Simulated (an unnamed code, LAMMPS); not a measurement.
# Hybrid functionals on glassy 68TiO2-32SiO2 (mol %) (84 atoms), part 3 of 3

What does exact exchange change in glassy 68TiO2-32SiO2 (mol %) (84 atoms)?

unnamed code; Kohn-Sham DFT, PBE, PAW (set soft_2), plane waves.

The cell: 19 Ti, 9 Si and 56 O. The quench rate of 10 K/ps is orders of magnitude faster than experiment. The starting topology of bonds comes from the classical model. Only the Γ point is sampled, in a cell whose shortest periodic width is 10 Å.

So far. Step 6 (Functional LDA): Forces differ from the reference by 154 meV/Å r.m.s., 14 % of their size; the pressure by -8.2 GPa and the gap by -0.044 eV. Step 7 (Functional PBE0): Forces differ from the reference by 146 meV/Å r.m.s., 13 % of their size; the pressure by -5.3 GPa and the gap by +2.3 eV. It took 3.7 min and 25 cycles; the reference's time can't be set against it, since the two runs asked for unlike analyses.

**8. Functional PBEsol**

PBEsol restores the gradient expansion of exchange for slowly varying densities and usually gives shorter bonds in solids than PBE.

This step: Kohn-Sham DFT, PBEsol, PAW (set soft_2), plane waves (unnamed code).

Contents of input.yaml:

```yaml
crystal:
  lattice:
    - [10.48081, 0.0, 0.0]
    - [0.0, 10.48081, 0.0]
    - [0.0, 0.0, 10.48081]
  atoms:
    [... the 84 atom lines of step 3 ...]
kpoints:
  mp_grid: { grid: [1, 1, 1] }
hamiltonian:
  xc: pbesol
scf:
  occupations: { method: gaussian, width: 0.025 }
output:
  forces: true
  stress: true
  populations: true
  dos:
    method: { smearing: { sigma: 0.08 } }
    de: 0.1
    projected: { site_lists: { O: [O], Si: [Si], Ti: [Ti] } }
  eigenvalues: true
```

Command:

```
$ dft run input.yaml --threads 4 --pin off --max-ram 8192MiB --backend cpu --events-out ev --progress --plain --runs-dir out
```

Numbers of over 12 decimals in the logs are rounded to 6 here.

Log:

```text
[...]
Crystal: 84 atoms, lattice volume = 1151.290 Å³
Basis set: ecut = 420 eV, 22575 PW (Γ), exchange–correlation on 144×144×144 points (8 copies of the dense FFT grid, shifted against one another)
Bands: 384, of which v1, the nominal top of the filled ones, is band 300 counted from 1 (299 counted from 0)
Symmetry: 1 space group operations
[...]
k-points: 1
[...]
SCF iter   1: F=—  HF=-84101.467582 eV  |F-HF|=—  |Δ(HF+E_count)|=         —  Δρ=1.37e-2  dr2=1.87e0  ethr=1.77e-3  ⟨swp⟩=6.0  Hψ=1458  notcnv=0  defer=50
[...]
SCF iter  12: F=—  HF=-84101.053592 eV  |F-HF|=—  |Δ(HF+E_count)|=   3.82e-7  Δρ=2.82e-6  dr2=1.10e-7  ethr=1.31e-10  ⟨swp⟩=2.0  Hψ=492  notcnv=0  defer=78
SCF iter  13: F=-84101.053592 eV  HF=-84101.053592 eV  |F-HF|=1.46e-10  |Δ(HF+E_count)|=   6.74e-8  Δρ=1.74e-6  dr2=4.19e-8  ethr=1.67e-11  ⟨swp⟩=10.0  Hψ=1689  notcnv=0
SCF 1 converged in 13 iterations: F = -84101.053592 eV  dr2 = 4.19e-8
[...]
SCF converged after 13 iterations
Free energy (F): -84101.053592 eV
[...]
Internal energy: -84101.053592 eV  (E = F + TS)
E sigma→0 (E₀):  -84101.053592 eV
Fermi energy:    5.687786 eV
[...]
Σ components = -84101.053592   (vs F -84101.053592, Δ=0.00e0)
--- Forces (eV/Å), atoms counted from 1 ---
  atom   1  Ti     0.09807201    -0.45806476     0.61307859
  atom   2  Ti    -0.77628414     0.58092851    -0.61327480
  atom   3  Ti    -0.08720135     0.71351920     0.58701550
  atom   4  Ti     0.78949861    -0.98883348     0.21839492
[...]
atom  84  O      0.02257884     0.86315690     1.22980236
  max |Σ_I F_I| component: 7.46e-5 eV/Å
--- Stress (GPa, compression-positive) ---
        5.765067      -0.621808      -0.864075
       -0.621808       4.039325      -0.793954
       -0.864075      -0.793954       2.611317
  P = ⅓ Tr σ = 4.1386 GPa (41.386 kbar)
--- Band table (eV) ---
[...]
--- Löwdin populations: 84 sites ---
  site symbol       q [e]
     0     Ti     10.6482
     1     Ti     10.6937
     2     Ti     10.6565
[...]
83      O      6.7037
  spilling = 0.006090 (of n_electrons = 600.000000)
```

The job ended after 12 s (4 threads of Intel Xeon Platinum 8488C (Sapphire Rapids), shared host; peak memory 1.6 GiB).

Forces differ from the reference by 80 meV/Å r.m.s., 7.1 % of their size; the pressure by -3.9 GPa and the gap by -0.0051 eV.

**9. Functional B3LYP**

B3LYP mixes in a fifth of exact exchange at all ranges, with LYP correlation.

This step: Kohn-Sham DFT, B3LYP, PAW (set soft_2), plane waves (unnamed code).

Changes to input.yaml since step 8:

```diff
@@ -10,3 +10,3 @@
 hamiltonian:
-  xc: pbesol
+  xc: b3lyp
 scf:
```

Log:

```text
[...]
Crystal: 84 atoms, lattice volume = 1151.290 Å³
Basis set: ecut = 420 eV, 22575 PW (Γ), exchange–correlation on 144×144×144 points (8 copies of the dense FFT grid, shifted against one another)
Bands: 384, of which v1, the nominal top of the filled ones, is band 300 counted from 1 (299 counted from 0)
Symmetry: 1 space group operations
[...]
k-points: 1
[...]
SCF iter   1: F=—  HF=-85336.933367 eV  |F-HF|=—  |Δ(HF+E_count)|=         —  Δρ=1.48e-2  dr2=1.67e0  ethr=1.77e-3  ⟨swp⟩=6.0  Hψ=1614  notcnv=0
[...]
SCF iter   6: F=—  HF=-85336.519267 eV  |F-HF|=—  |Δ(HF+E_count)|=   3.48e-4  Δρ=2.69e-4  dr2=5.63e-4  ethr=1.02e-6  ⟨swp⟩=4.0  Hψ=717  notcnv=0
SCF iter   7: F=-85336.519299 eV  HF=-85336.519379 eV  |F-HF|=8.08e-5  |Δ(HF+E_count)|=   1.13e-4  Δρ=1.26e-4  dr2=1.55e-4  ethr=9.38e-8  ⟨swp⟩=4.0  Hψ=843  notcnv=0
SCF 1 stopped early in 7 iterations: F = -85336.519299 eV  dr2 = 1.55e-4
[...]
Frozen-core exchange: fock
SCF iter   1: F=—  HF=-85358.049212 eV  |F-HF|=—  |Δ(HF+E_count)|=         —  Δρ=2.21e-2  dr2=8.39e0  ethr=2.58e-7  ⟨swp⟩=15.0  Hψ=2283  notcnv=0
[...]
SCF iter   9: F=—  HF=-85356.267808 eV  |F-HF|=—  |Δ(HF+E_count)|=   5.26e-4  Δρ=1.62e-4  dr2=3.78e-4  ethr=7.92e-9  ⟨swp⟩=5.0  Hψ=1230  notcnv=0
SCF iter  10: F=-85356.267725 eV  HF=-85356.267728 eV  |F-HF|=3.76e-6  |Δ(HF+E_count)|=   7.99e-5  Δρ=3.79e-5  dr2=2.13e-5  ethr=7.92e-9  ⟨swp⟩=4.0  Hψ=1021  notcnv=0
SCF 2 stopped early in 10 iterations: F = -85356.267725 eV  dr2 = 2.13e-5
[...]
hybrid outer 1: dexx = +3.241e-1 eV, tail = 3.72e-4 eV
Frozen-core exchange: fock
SCF iter   1: F=—  HF=-85356.262459 eV  |F-HF|=—  |Δ(HF+E_count)|=         —  Δρ=5.34e-5  dr2=2.50e-5  ethr=3.10e-7  ⟨swp⟩=14.0  Hψ=1010  notcnv=0
[...]
SCF iter   6: F=—  HF=-85356.262463 eV  |F-HF|=—  |Δ(HF+E_count)|=   1.68e-7  Δρ=2.17e-6  dr2=5.31e-8  ethr=4.93e-12 (applied; sched 2.70e-12)  ⟨swp⟩=10.0  Hψ=1238  notcnv=0
SCF iter   7: F=-85356.262463 eV  HF=-85356.262463 eV  |F-HF|=3.64e-9  |Δ(HF+E_count)|=   1.18e-8  Δρ=6.80e-7  dr2=4.95e-9  ethr=1.05e-11 (applied; sched 2.70e-12)  ⟨swp⟩=4.0  Hψ=831  notcnv=0
SCF 3 converged in 7 iterations: F = -85356.262463 eV  dr2 = 4.95e-9
[...]
Free energy (F): -85356.262462 eV
Frozen-core exchange: fock
[...]
Internal energy: -85356.262462 eV  (E = F + TS)
E sigma→0 (E₀):  -85356.262462 eV
Fermi energy:    5.641917 eV
[...]
Σ components = -85356.262462   (vs F -85356.262462, Δ=0.00e0)
--- Forces (eV/Å), atoms counted from 1 ---
  atom   1  Ti     0.09097810    -0.30923394     0.60405251
  atom   2  Ti    -0.74083085     0.60633606    -0.63787841
  atom   3  Ti     0.04574967     0.85204530     0.44808739
  atom   4  Ti     0.81889960    -1.24733220     0.34920161
[...]
atom  84  O      0.26832245     0.59527928     1.12118703
  max |Σ_I F_I| component: 4.20e-4 eV/Å
--- Stress (GPa, compression-positive) ---
        7.152261      -0.682829      -0.873964
       -0.682831       5.488730      -0.706602
       -0.873963      -0.706601       4.110858
  P = ⅓ Tr σ = 5.5839 GPa (55.839 kbar)
--- Band table (eV) ---
[...]
--- Löwdin populations: 84 sites ---
  site symbol       q [e]
     0     Ti     10.4732
     1     Ti     10.5262
     2     Ti     10.4820
[...]
83      O      6.7721
  spilling = 0.006129 (of n_electrons = 600.000000)
```

It took 3.1 min on 4 threads; peak memory 3.9 GiB; 12 min of CPU time.

Forces differ from the reference by 122 meV/Å r.m.s., 11 % of their size; the pressure by -2.5 GPa and the gap by +1.8 eV. It took 3.1 min and 24 cycles; the reference's time can't be set against it, since the two runs asked for unlike analyses.

**10. All settings compared**

Differences are against the plane-wave reference (Kohn-Sham DFT, PBE, PAW (set soft_2), plane waves), whose r.m.s. force component is 1.13 eV/Å. Times are for 4 threads of Intel Xeon Platinum 8488C (Sapphire Rapids), shared host. The reference's time includes grids, which some other runs skip.

| run | Δ force, r.m.s. (meV/Å) | share of r.m.s. force (%) | Δ pressure (GPa) | Δ gap (eV) | cycles | time | host memory (GiB) |
| --- | --- | --- | --- | --- | --- | --- | --- |
| reference | - | - | - | - | 12 | 11 s | 1.6 |
| functional HSE06 | 145 | 12.8 | -5.25 | 1.49 | 25 | 3.6 min | 3.9 |
| functional r2SCAN (500 eV) | 103 | 9.11 | -3.98 | 0.309 | 12 | 30 s | 3.3 |
| functional LDA | 154 | 13.7 | -8.24 | -0.0441 | 13 | 11 s | 1.5 |
| functional PBE0 | 146 | 13.0 | -5.34 | 2.26 | 25 | 3.7 min | 3.9 |
| functional PBEsol | 80.5 | 7.12 | -3.90 | -0.0051 | 13 | 12 s | 1.6 |
| functional B3LYP | 122 | 10.8 | -2.45 | 1.75 | 24 | 3.1 min | 3.9 |

**11. What the reference run shows**

With the settings judged, the reference run is read for its physics.

Neighbours are counted within 2.64 Å (O-Ti), 2.12 Å (O-Si).

Length of the force by element and coordination:

| element | coordination | atoms | mean length of the force (eV/Å) | spread | least | most |
| --- | --- | --- | --- | --- | --- | --- |
| O | all | 56 | 1.46 | 0.920 | 0.159 | 4.03 |
| O | 2 | 49 | 1.46 | 0.942 | 0.159 | 4.03 |
| O | 3 | 7 | 1.52 | 0.754 | 0.820 | 3.27 |
| Si | all | 9 | 2.70 | 0.821 | 1.40 | 4.63 |
| Ti | all | 19 | 1.84 | 0.968 | 0.851 | 4.93 |
| Ti | 4 | 12 | 2.01 | 1.07 | 1.10 | 4.93 |
| Ti | 5 | 7 | 1.56 | 0.669 | 0.851 | 2.89 |

Löwdin charges by element and coordination (they lack the spilled electrons, 0.042 e an atom on average):

| element | coordination | atoms | mean charge (e) | spread | least | most |
| --- | --- | --- | --- | --- | --- | --- |
| O | all | 56 | -0.673 | 0.0634 | -0.816 | -0.557 |
| O | 2 | 49 | -0.668 | 0.0652 | -0.816 | -0.557 |
| O | 3 | 7 | -0.704 | 0.0364 | -0.759 | -0.658 |
| Si | all | 9 | 1.71 | 0.0165 | 1.67 | 1.73 |
| Ti | all | 19 | 1.36 | 0.0273 | 1.32 | 1.43 |
| Ti | 4 | 12 | 1.35 | 0.0232 | 1.32 | 1.39 |
| Ti | 5 | 7 | 1.38 | 0.0259 | 1.34 | 1.43 |

Density of states as counts of states in windows of 1 eV (from the Fermi level), total and the larger projections:

| from (eV) | to (eV) | total | O p | Ti d |
| --- | --- | --- | --- | --- |
| -14 | -10 | 0.0 | 0.0 | 0.0 |
| -10 | -9 | 2.2 | 1.4 | 0.1 |
| -9 | -8 | 9.8 | 6.3 | 0.7 |
| -8 | -7 | 7.0 | 4.7 | 0.6 |
| -7 | -6 | 42.9 | 31.3 | 5.1 |
| -6 | -5 | 57.4 | 41.3 | 12.5 |
| -5 | -4 | 72.2 | 57.7 | 11.1 |
| -4 | -3 | 73.3 | 64.2 | 6.3 |
| -3 | -2 | 57.4 | 53.3 | 2.6 |
| -2 | -1 | 13.7 | 12.9 | 0.5 |
| -1 | 0 | 0.0 | 0.0 | 0.0 |
| 0 | 1 | 0.3 | 0.0 | 0.3 |
| 1 | 2 | 38.0 | 4.1 | 31.9 |
| 2 | 3 | 54.3 | 8.2 | 41.4 |
| 3 | 4 | 47.5 | 9.5 | 32.2 |

The curve was stored every 0.100 eV, coarse against its broadening of 0.08 eV, so these counts are rough.

Between -26 and -14 eV lie 112 more states.

The stored curve holds about 448 of the 600 electrons; the rest, give or take the few that broadening carries across the Fermi level, lie in deeper levels below its range.

The levels nearest the highest filled one (over half full), pooled over k-points and spins:

| level less the highest filled one (eV) | occupation |
| --- | --- |
| -0.811 | 2 |
| -0.721 | 2 |
| -0.666 | 2 |
| -0.478 | 2 |
| -0.246 | 2 |
| 0 | 2 |
| 2.20 | 0 |
| 2.31 | 0 |
| 2.38 | 0 |
| 2.46 | 0 |
| 2.53 | 0 |
| 2.54 | 0 |

Valence density in the bc plane at fractional x = 0.681, with atoms of Ti and Si and O within 0.2 Å of it. It is the smooth field of the valence electrons, not physical close to the nuclei.

Ten even steps from '0' (0.0 e/Å³) to '9' (8.8 e/Å³), each cell a mean:
```
00000000000022100000000002673
00000000000169610000000001331
00000000000179610000000000100
00000000232123200000000001320
02210001353100000000000003530
15741000121000000000001111210
13521000000000000000014630000
00100000000000000000015730000
00000011100000000012212210000
00000024410000000059720000000
00000024410000000159820000000
00000001100000000013200000000
00000000000000000000111000342
00000000000000000000354102684
00000001000000000000353101452
00000024310000221000111000010
10000025410001574100000000133
20000011112101353100000000266
10000000013310010000000000144
11000000001100000000000000001
78300000000110000000000000002
99500000001552000000000000003
44100000002662000000000000011
00000000000221000000000001342
```
Columns run along b (10.5 Å), rows up along c (10.5 Å). Atoms in or near the plane, at fractional coordinates: Ti at (0.03, 0.11), Ti at (0.67, 0.57), Ti at (0.45, 0.90), Si at (0.67, 0.26), O at (0.41, 0.07), O at (0.93, 0.97), O at (0.79, 0.69), O at (0.52, 0.29), O at (0.07, 0.75), O at (0.96, 0.26).

Electrostatic potential energy in the bc plane at fractional x = 0.681, with atoms of Ti and Si and O within 0.2 Å of it. With pseudopotentials it is smooth inside the atoms' cores, unlike the true potential.

Ten even steps from '_' (-38 eV) to '@' (11 eV), each cell a mean:
```
%%@@@@@@@@@@@@@@@@@@%%**==--==##%%@@@@@@@@@@@@@@@@==____::
@@@@@@@@@@@@@@@@@@@@##==......==%%@@@@@@@@@@@@@@@@**::::**
@@@@@@@@@@@@@@@@@@%%##--......==%%@@@@@@@@@@@@%%%%**++**%%
%%@@@@@@@@@@@@%%==::--++--::--**%%@@@@@@@@@@@@%%**--::--**
##++==**%%%%%%##::__::########%%@@@@@@@@@@@@@@%%++::..::++
++____..**====++++==**@@@@@@@@@@@@@@@@@@@@@@##**++==--==**
##::..--++..__--##%%@@@@@@@@@@@@@@@@@@@@@@**..__::######%%
@@%%####**::..==##@@@@@@@@@@@@@@@@%%######++____::%%@@@@@@
@@@@@@@@%%##**++**@@@@@@@@@@@@@@%%##==::--++====##@@@@@@@@
@@@@@@@@@@%%==__..**@@@@@@@@@@@@%%==..____::**%%@@@@@@@@@@
@@@@@@@@@@@@==..::**@@@@@@@@@@@@%%==..____::**%%@@@@%%%%@@
%%@@@@@@@@@@%%**##@@@@@@@@@@@@@@%%**==::--++##%%%%##****##
**%%@@@@@@%%%%%%@@@@@@@@@@@@@@@@@@%%####**++**%%##++::::--
++%%@@@@@@%%%%%%%%@@@@@@@@@@@@@@@@@@@@##::__..####--..__..
**%%@@@@@@@@%%##%%@@@@@@@@@@@@@@@@@@%%##::__::####==....::
%%@@@@@@@@@@==..::##%%@@@@%%++--**%%**++++++##%%%%##++++**
##@@@@@@@@@@--__..++****##++____..++..__..==##%%@@%%**----
==@@@@@@@@@@%%++++++----++**::..::==______::##%%@@@@==____
++%%%%@@@@@@@@%%##==::::==##%%##%%**..____==%%@@@@@@**....
====++##%%@@@@@@%%**====**%%@@@@@@%%******%%@@@@@@@@@@##++
....::++%%@@@@@@@@%%##****%%@@@@@@@@@@@@@@@@@@@@@@@@%%**::
____..++%%@@@@@@@@@@++..__++@@@@@@@@@@@@@@@@@@@@@@@@%%**::
::::--**%%@@@@@@@@@@++____==@@@@@@@@@@@@@@@@@@@@@@@@%%**==
****##%%@@@@@@@@@@@@%%++==**%%@@@@@@@@@@@@@@@@@@@@##::..==
```
Columns run along b (10.5 Å; values clipped at the 3rd and 97th percentile), rows up along c (10.5 Å). Atoms in or near the plane, at fractional coordinates: Ti at (0.03, 0.11), Ti at (0.67, 0.57), Ti at (0.45, 0.90), Si at (0.67, 0.26), O at (0.41, 0.07), O at (0.93, 0.97), O at (0.79, 0.69), O at (0.52, 0.29), O at (0.07, 0.75), O at (0.96, 0.26).

Mean Löwdin charges: O -0.67, Si +1.71, Ti +1.36 e (they miss 0.59 % of the electrons, so they add up to more than the cell's charge). The largest share in the top eV of filled states is O p (95 % of the projected weight), and in the lowest eV of empty states Ti d (85 % of the projected weight).

**12. Local order**

Bonds and neighbours are counted at the geometry of the runs.

Density 2.97 g/cm³, 13.71 Å³ an atom.

Pair distribution functions g(r), in bins of 0.2 Å:

| r (Å) | total | O-O | O-Ti | O-Si | Ti-Ti | Ti-Si | Si-Si |
| --- | --- | --- | --- | --- | --- | --- | --- |
| 1.50 | 0.69 | 0.00 | 0.00 | 4.83 | 0.00 | 0.00 | 0.00 |
| 1.70 | 2.60 | 0.00 | 4.98 | 7.67 | 0.00 | 0.00 | 0.00 |
| 1.90 | 1.50 | 0.00 | 4.99 | 0.00 | 0.00 | 0.00 | 0.00 |
| 2.10 | 0.12 | 0.00 | 0.40 | 0.00 | 0.00 | 0.00 | 0.00 |
| 2.30 | 0.05 | 0.05 | 0.08 | 0.00 | 0.00 | 0.00 | 0.00 |
| 2.50 | 0.51 | 1.05 | 0.14 | 0.00 | 0.00 | 0.00 | 0.00 |
| 2.70 | 1.22 | 2.70 | 0.06 | 0.00 | 0.00 | 0.00 | 0.00 |
| 2.90 | 1.08 | 2.29 | 0.15 | 0.00 | 0.00 | 0.30 | 0.00 |
| 3.10 | 0.88 | 1.36 | 0.27 | 0.38 | 0.77 | 1.64 | 1.12 |
| 3.30 | 0.94 | 1.07 | 0.35 | 0.32 | 0.91 | 4.90 | 2.14 |
| 3.50 | 1.01 | 0.67 | 0.67 | 1.42 | 4.80 | 1.33 | 0.00 |
| 3.70 | 0.86 | 0.81 | 0.96 | 1.19 | 0.19 | 0.40 | 0.80 |
| 3.90 | 1.14 | 0.78 | 1.75 | 1.67 | 0.17 | 0.52 | 0.00 |
| 4.10 | 1.23 | 0.54 | 1.71 | 2.44 | 1.05 | 0.95 | 2.71 |
| 4.30 | 1.27 | 0.70 | 1.81 | 1.97 | 0.83 | 1.45 | 1.20 |
| 4.50 | 1.10 | 0.69 | 1.85 | 0.81 | 0.87 | 1.20 | 1.64 |
| 4.70 | 0.96 | 0.89 | 0.99 | 1.07 | 1.03 | 1.09 | 1.03 |
| 4.90 | 1.06 | 1.25 | 0.86 | 0.68 | 1.60 | 1.00 | 1.38 |
| 5.10 | 1.00 | 1.37 | 0.58 | 0.42 | 1.46 | 1.03 | 2.61 |

Bonds by pair of elements; cutoffs follow the first minimum of g(r), held within bounds set by covalent radii, and pairs that aren't listed don't count as bonded:

| pair A-B | cutoff (Å) | bonds | mean length (Å) | spread (Å) | shortest (Å) | B about A | A about B |
| --- | --- | --- | --- | --- | --- | --- | --- |
| O-Ti | 2.64 | 83 | 1.85 | 0.132 | 1.65 | 1.48 | 4.37 |
| O-Si | 2.12 | 36 | 1.62 | 0.053 | 1.52 | 0.643 | 4 |

How many atoms have how many bonded neighbours:

| element | mean | 2 | 3 | 4 | 5 |
| --- | --- | --- | --- | --- | --- |
| O | 2.12 | 49 | 7 | 0 | 0 |
| Si | 4 | 0 | 0 | 9 | 0 |
| Ti | 4.37 | 0 | 0 | 12 | 7 |

Oxygen atoms by the number of network formers (Si, P, Ge, B, Al, As, Ga) bound to them:

| network formers bound to O | O atoms | per cent |
| --- | --- | --- |
| 0 | 23 | 41.1 |
| 1 | 30 | 53.6 |
| 2 | 3 | 5.4 |

Network units: each former by its oxygen neighbours and how many of them bridge to another former:

| former | O neighbours | bridging O | atoms |
| --- | --- | --- | --- |
| Si | 4 | 0 | 3 |
| Si | 4 | 1 | 6 |

Rings of the network by King's shortest-path rule, up to 12 atoms, one path for each pair of neighbours; H, halogens, alkali and alkaline-earth atoms are left out, and the last column divides by all other atoms, bonded or not:

| ring size (atoms) | rings | per network atom |
| --- | --- | --- |
| 4 | 3 | 0.036 |
| 6 | 2 | 0.024 |
| 8 | 8 | 0.095 |
| 10 | 29 | 0.345 |
| 12 | 22 | 0.262 |

First main peaks of g(r), for some of the pairs, lie near 2.7 Å (O-O), 1.8 Å (O-Ti), 1.6 Å (O-Si), 3.5 Å (Ti-Ti) and 3.3 Å (Ti-Si). By these cutoffs 88 % of O atoms have 2, all Si atoms have 4 and 63 % of Ti atoms have 4 bonded neighbours. Counting bonds to Si alone, not to Ti, 5 % of the oxygens join two of these atoms and 54 % one; 41 % join none. The commonest Si unit has 4 oxygens, 1 of them shared with other formers (6 of 9 atoms). Rings of 10 atoms are the most common (45 % of those counted); sizes run from 4 to 12, where the search stops.

A closer look about O72, which has 3 bonded neighbours where the commonest count for O is 2: 14 atoms, nearest first, numbered in the order of the input, with positions taken from that point.

| atom | x | y | z | distance (Å) | bonds | Löwdin charge (e) | Fx | Fy | Fz (eV/Å) |
| --- | --- | --- | --- | --- | --- | --- | --- | --- | --- |
| O72 | 0.00 | 0.00 | 0.00 | 0.00 | 3 | -0.74 | 0.90 | -0.73 | -0.22 |
| Si20 | -0.16 | 1.65 | -0.22 | 1.67 | 4 | 1.67 | 2.09 | 0.16 | 0.85 |
| Ti8 | -1.23 | -0.94 | 1.26 | 2.00 | 4 | 1.34 | -2.55 | 3.68 | -2.08 |
| Ti11 | 0.67 | -1.13 | -1.62 | 2.08 | 4 | 1.37 | -0.36 | -0.72 | 1.91 |
| O46 | -1.65 | 1.95 | 0.06 | 2.55 | 2 | -0.72 | -3.35 | 0.69 | -0.19 |
| O52 | 0.49 | 1.98 | -1.60 | 2.59 | 2 | -0.76 | 0.86 | -0.77 | -1.86 |
| O81 | -2.32 | -1.26 | -0.17 | 2.65 | 2 | -0.65 | -0.04 | -1.11 | 0.04 |
| O38 | -1.73 | 0.56 | 2.12 | 2.80 | 3 | -0.67 | -0.23 | -0.28 | 1.48 |
| O41 | 2.40 | -1.08 | -1.27 | 2.92 | 2 | -0.57 | -0.25 | 0.29 | -0.12 |
| O79 | -0.37 | -2.04 | 2.14 | 2.98 | 2 | -0.56 | 2.08 | -2.94 | 1.28 |
| O30 | 0.58 | 2.90 | 0.60 | 3.01 | 2 | -0.65 | 0.16 | -1.67 | 1.62 |
| O69 | 1.45 | 1.02 | 2.73 | 3.25 | 2 | -0.69 | -2.01 | 0.79 | -0.98 |
| O53 | 0.23 | -0.60 | -3.22 | 3.28 | 2 | -0.66 | -0.42 | 0.65 | -0.46 |
| O42 | 0.08 | -2.85 | -1.67 | 3.31 | 2 | -0.62 | 0.51 | 0.44 | 0.51 |

The column of bonds counts only the pairs O-Ti within 2.64 Å, O-Si within 2.12 Å; other neighbours, such as metal atoms beside each other in a compound, aren't counted, and periodic images can show an atom twice.

**13. Summary of results**

```
free energy per atom                             : -1012.9695 eV/atom
pressure                                         : 8.035 GPa
r.m.s. force component                           : 1.13 eV/Å
gap (highest filled to lowest empty level) : 2.197 eV
wall time of the 7 DFT runs                      : 12 min
```

**Reading.** In order of size, the gap is 2.15 eV (LDA), 2.19 eV (PBEsol), 2.20 eV (PBE), 2.51 eV (r2SCAN), 3.69 eV (HSE06), 3.95 eV (B3LYP) and 4.46 eV (PBE0). Among the changes of functional, dispersion, potentials or spin set against this reference, functional LDA moves the forces most, by 154 meV/Å r.m.s. (14 %). The gap changes by +1.49 eV with HSE06.

Between filled and empty levels lie 2.20 eV (at Γ alone); a semilocal functional tends to put such gaps too low. In a disordered cell it changes from sample to sample, and tail or defect levels can set it. By these cutoffs 88 % of O atoms have 2, all Si atoms have 4 and 63 % of Ti atoms have 4 bonded neighbours.

**Limits.** The force components of 1.1 eV/Å r.m.s. come partly from thermal motion and partly from the difference between the classical potential and DFT. The stress is far from hydrostatic: its diagonal is 9.6, 8.0, 6.5 GPa, compression counted positive. The classical run held zero pressure, yet DFT finds 8.0 GPa in this frame, which points to a density or bond lengths far off those of this functional.

[Logs are printed without paths, hosts, clocks, repeated set-up lines and the standing remarks that a program may print on its own settings, such as how far it seeks lower states.]

[Hosts, paths, dates, database ids (printed as entryN), source tags and the programs' standing remarks are cut or masked in the printed files.]
